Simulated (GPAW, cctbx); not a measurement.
# Cu2Ni: deformation density and structure factors from DFT

Aim: compute the bonding part of the density of Cu2Ni, find which reflections carry it, and see how it biases an ordinary refinement.

The start was made by putting kin elements into a known structure type; the compound need not exist, or be stable, in this form. All numbers below are calculated.

## Step 1: Find the equilibrium geometry

The density hangs on the geometry, so cell and atoms are relaxed first, with the symmetry held. The cutoff is set higher than for the density because stress converges slowly with plane waves.

Settings: GPAW 26.7.0, PBE, 570 eV, 6×6×6 k-points, Fermi–Dirac width 0.1 eV, spin-polarised, BFGS to 0.03 eV/Å.

```text
cell
1.0
    -2.079000000    3.600933629    0.000000000
    -4.158000000    0.000000000    0.000000000
    -2.079000000    1.200311210    4.186000000
Cu Ni
4 2
Direct
0.329800005 0.670199995 0.000000000
0.500000000 0.500000000 0.500000000
0.670199995 0.000000000 0.000000000
0.000000000 0.329800005 0.000000000
0.164933330 0.164933330 0.505200010
0.835066670 0.835066670 0.494799990
```

```console
$ OMP_NUM_THREADS=1 mpirun -n 4 gpaw python run.py > gpaw.log
```

```text
BFGS:    0      -28.560732        1.931961
BFGS:    1      -28.676023        1.718264
BFGS:    2      -29.062575        0.694540
BFGS:    3      -29.134721        0.216512
...
BFGS:   10      -29.160797        0.077832
BFGS:   11      -29.162197        0.042499
BFGS:   12      -29.162660        0.011804
cell  4.3897 4.3897 4.8958  63.36 63.36 60.00
volume 69.901 A^3, largest force 0.007 eV/A, largest stress 0.16 GPa
```

After 12 steps the volume has changed by +11.5 % and the energy by -0.602 eV; the largest stress left is 0.16 GPa. It took 9.1 min on 4 cores of Arm Neoverse V2 (shared host), peak memory 1.6 GiB.

Relaxed structure: R32 (no. 155), a = 4.3897 Å, b = 4.3897 Å, c = 12.5664 Å, α = 90.00°, β = 90.00°, γ = 120.00°.

```csv
atom,mult.,x,y,z
Cu1,9,0.3317,0.3317,0
Cu2,3,1/3,2/3,1/6
Ni1,6,2/3,1/3,0.1664
```

## Step 2: Density and charge transfer

X-rays see the whole electron density, so the PAW density is rebuilt with its core regions. Subtracting spherical free atoms from the same code cancels the cores and leaves the deformation density Δρ, the part due to bonding.

Settings: PBE, 450 eV, 6×6×6 k-points, Fermi–Dirac width 0.1 eV, spin-polarised; primitive cell of 6 atoms.

```console
$ OMP_NUM_THREADS=1 mpirun -n 4 gpaw python run.py > gpaw.log
```

```text
|iter:   1|       0s |  -42.188187 | +0.31 |       |  +3.0027|
|iter:   2|       2s |  -31.964854 | -0.97 | -0.73 |  +2.8605|
|iter:   3|       5s |  -29.828002 | -0.89 | -0.91 |  +2.4668|
...
|iter:  18|      41s |  -28.879789c| -5.51 | -4.11c|  +0.0004|
|iter:  19|      43s |  -28.879778c| -7.19 | -4.61c|  +0.0036|
|iter:  20|      46s |  -28.879782c| -8.03c| -4.91c|  +0.0015|
```

```text
grid (48, 48, 48)  electrons 172.000  moved by bonding 1.114 e
deformation density beyond 0.5 A of the nuclei: max 0.159, min -0.185 e/A^3
atom        x       y       z   Voronoi charge  moment
Cu1    0.3317  0.6683  0.0000      0.101      -0.00
Cu2    0.5000  0.5000  0.5000      0.133       0.00
Cu3    0.6683  0.0000  0.0000      0.101      -0.00
Cu4    0.0000  0.3317  0.0000      0.101      -0.00
Ni5    0.1669  0.1669  0.4994     -0.218       0.00
Ni6    0.8331  0.8331  0.5006     -0.218       0.00
mean inner potential of superposed free atoms 23.877 V
total magnetic moment 0.002 muB
```

Deformation density in a plane through the shortest contact of the Cu atom at the origin, in 0.01 e/Å³ (clipped at ±99); x from -1.6 to 4.1 Å, y from 2.4 down to -2.4 Å:

```text
  .   . -16  -2   3   1 -10   .   . -10   1   3  -2 -16   .   .
  .   . -15  -3   3   1 -11   .   . -11   1   3  -3 -15   .   .
 -8 -10  -6   1   3   2  -4 -10 -10  -4   2   3   1  -6 -10  -8
  2   1   2   3   2   3   3   2   1   3   3   2   3   2   1   2
  3   4   3   0  -4  -2   2   4   4   2  -2  -4   0   3   4   3
  2   3   0 -10   . -15  -4   3   3  -4 -15   . -10   0   3   2
  0   3  -3 -17   .   .  -8   2   2  -8   .   . -17  -3   3   0
  1   3  -1 -10   . -15  -5   2   2  -5 -15   . -10  -1   3   1
  3   3   2   0  -4  -2   2   3   3   2  -2  -4   0   2   3   3
  2   0   2   3   3   3   3   1   1   3   3   3   3   2   0   2
 -8 -11  -6   2   4   3  -3  -9  -9  -3   3   4   2  -6 -11  -8
  .   . -16  -2   3   1 -10   .   . -10   1   3  -2 -16   .   .
  .   . -15  -3   3   1 -10   .   . -11   1   3  -3 -15   .   .
```

Atoms in or within 0.15 Å of the plane: Cu (3.8, 2.2), Cu (0.0, 0.0), Cu (3.8, -2.2), Cu (1.3, 2.2), Cu (1.3, -2.2), Cu (-1.3, 2.2), Cu (2.5, 0.0), Cu (-1.3, -2.2) Å. Dots mark points within about 0.45 Å of a nucleus; large values next to them are atomic features.

Ni gains most (-0.22 e) and Cu loses most (+0.11 e), in averages over each element's sites, as electronegativity suggests. Along the shortest contact from the Cu atom at the map's origin, Cu–Cu at 2.52 Å, Δρ is +0.03 e/Å³ at the midpoint: little piles up between the atoms. At the midpoints of other shortest contacts it is +0.02 (Cu–Ni, 2.53 Å) e/Å³. Point values carry grid noise of about 0.01 e/Å³. The moments given at the start die out. The run needed 20 iterations, 56 s.

## Step 3: Structure factors

The Fourier components of Δρ, added to those of the free atoms, give the static X-ray structure factors; the Mott–Bethe relation turns them into the Fourier components V of the potential that fast electrons feel.

```text
static structure factors of the conventional cell: F in electrons, V (Mott-Bethe) in volts
   h  k  l      d  |F| table  |F| free   |F| DFT   change   |V| free  |V| DFT  change %
   0  0  3  4.1888     8.028     7.562     6.032   -1.530     0.598    0.012    -98.0
   1  0  1  3.6387     2.900     2.658     1.801   -0.857     0.301    0.053    -82.4
   1  0 -2  3.2526     5.234     4.983     4.093   -0.890     0.185    0.021    -88.7
   1  0  4  2.4217     6.032     5.828     5.051   -0.777     0.058    0.041    -29.1
   1  1  0  2.1948   198.710   197.389   196.556   -0.833     6.394    6.476      1.3
   1  0 -5  2.0965     2.031     1.898     1.227   -0.671     0.141    0.076    -45.8
   0  0  6  2.0944   390.074   387.380   385.466   -1.914    12.331   12.514      1.5
   1  1  3  1.9441   327.444   325.100   323.464   -1.637    10.059   10.194      1.3
   2  0 -1  1.8794     6.200     6.072     5.482   -0.590     0.020    0.065        -
   2  0  2  1.8194     1.196     1.116     0.574   -0.542     0.119    0.080    -33.0
   2  0 -4  1.6263     1.876     1.823     1.428   -0.396     0.067    0.044    -34.1
   1  0  7  1.6233     3.314     3.252     2.850   -0.403     0.025    0.002    -91.2
   2  0  5  1.5160     4.707     4.655     4.312   -0.343     0.024    0.042     70.5
   1  1  6  1.5152   166.123   165.191   164.717   -0.474     4.661    4.684      0.5
```

The largest X-ray change is -1.91 e on 006, 0.5 % of |F|. For electrons V goes as (Z − F)/g², so a change of F counts against Z − F, which is small at low angle and wherever the atoms' terms cancel: |V| of 003 moves by -98.0 % (0.60 to 0.01 V) against -20.2 % in |F|. These compare absolute values; so weak a component may also change sign. The last three rows change by 0.47 e or less, against 1.91 e at the top: the effect is concentrated at low angle. The tabulated Hartree–Fock atoms differ from the free DFT atoms by up to 2.69 e, so the choice of reference atom matters too.

## Step 4: Which functional?

The same geometry is run with other functionals, to see whether the bonding signal is larger than the spread between approximations. Free atoms are LDA for LDA and PBE otherwise; meta-GGAs and hybrids keep PBE cores. Any other changed setting is in the row's label.

```csv
run,ΔF 006 (e),ΔF 113 (e),ΔF 003 (e),q(Ni) (e),moved (e),time
PBE,-1.914,-1.637,-1.530,-0.218,1.114,56 s
LDA,-1.901,-1.649,-1.527,-0.217,1.110,51 s
SCAN,-1.721,-1.475,-1.469,-0.213,1.089,2 min
```

At the base's settings ΔF(006) spans -1.914 to -1.721 e, a spread of 10 % of the PBE value; over the three listed reflections the spread is at most 11 %, so sign and size hold across the functionals. The magnetic state differs between the runs (cell moments PBE 0.00, LDA 0.00, SCAN 0.86 μB), and that enters the spread. Times are from shared hosts.

## Step 5: What a spherical-atom refinement makes of it

Routine crystallography fits spherical atoms. To see the bias, intensities are simulated from tabulated atoms plus the DFT change ΔF, so that bonding alone can misfit (2320 reflections of the full sphere, merged to the counts below, to 0.5 Å, 1.5 % proportional noise plus counting noise, assumed isotropic U as listed, Δρ smeared by the mean U) and refined with cctbx over different ranges.

| range | data | R1 | GooF | U Cu1 (true 0.0099) | U Cu2 (true 0.0099) | U Ni1 (true 0.0101) | largest shift (Å) | Δρ max, min (e/Å³) |
| --- | --- | --- | --- | --- | --- | --- | --- | --- |
| all data | 396 | 0.0084 | 0.98 | 0.0098 | 0.0099 | 0.0100 | 0.0004 | 0.33, -0.42 |
| low resolution, d > 0.84 | 86 | 0.0074 | 1.15 | 0.0095 | 0.0095 | 0.0096 | 0.0003 | 0.22, -0.15 |
| high order, d < 0.75 | 272 | 0.0094 | 0.92 | 0.0100 | 0.0100 | 0.0101 | 0.0003 | 0.26, -0.27 |
| occupancies free, d > 0.7 | 148 | 0.0065 | 0.92 | 0.0097 | 0.0095 | 0.0103 | 0.0004 | 0.18, -0.29 |

With all data GooF is 0.98, so at this noise the bonding hardly shows; the top residual peak, near noise level, lies 1.36 Å from Cu and 1.70 Å from Ni. No U is off by more than 3 s.u. at low resolution. With Cu1 held at 1 and the scale free, the other occupancies refine to Cu2 0.998(0.002) and Ni1 1.009(0.002), on sites that are all full: they absorb part of the misfit, and only ratios to the fixed site mean anything.

## Step 6: Answer

Bonding moves 1.11 e in the primitive cell of Cu2Ni and changes the structure factors of the conventional cell in the table above by at most 1.91 e (006, 0.5 %), and among reflections above 2 % of the strongest by up to 0.5 % (113). The shortest bond, Cu–Cu, has Δρ = +0.03 e/Å³ at its midpoint. At the base's settings ΔF(006) spans -1.914 to -1.721 e, a spread of 10 % of the PBE value; over the three listed reflections the spread is at most 11 %, so sign and size hold across the functionals. With all data GooF is 0.98, so at this noise the bonding hardly shows. Limits: static density, frozen cores, no spin–orbit coupling.

[Outputs are excerpts: Python notices, other lines and further rows are left out; steps that failed or that the build refused (PBEsol, TPSS) are not shown.]

[Logs are printed without paths, hosts, clocks, repeated set-up lines and the standing remarks that a program may print on its own settings, such as how far it seeks lower states.]
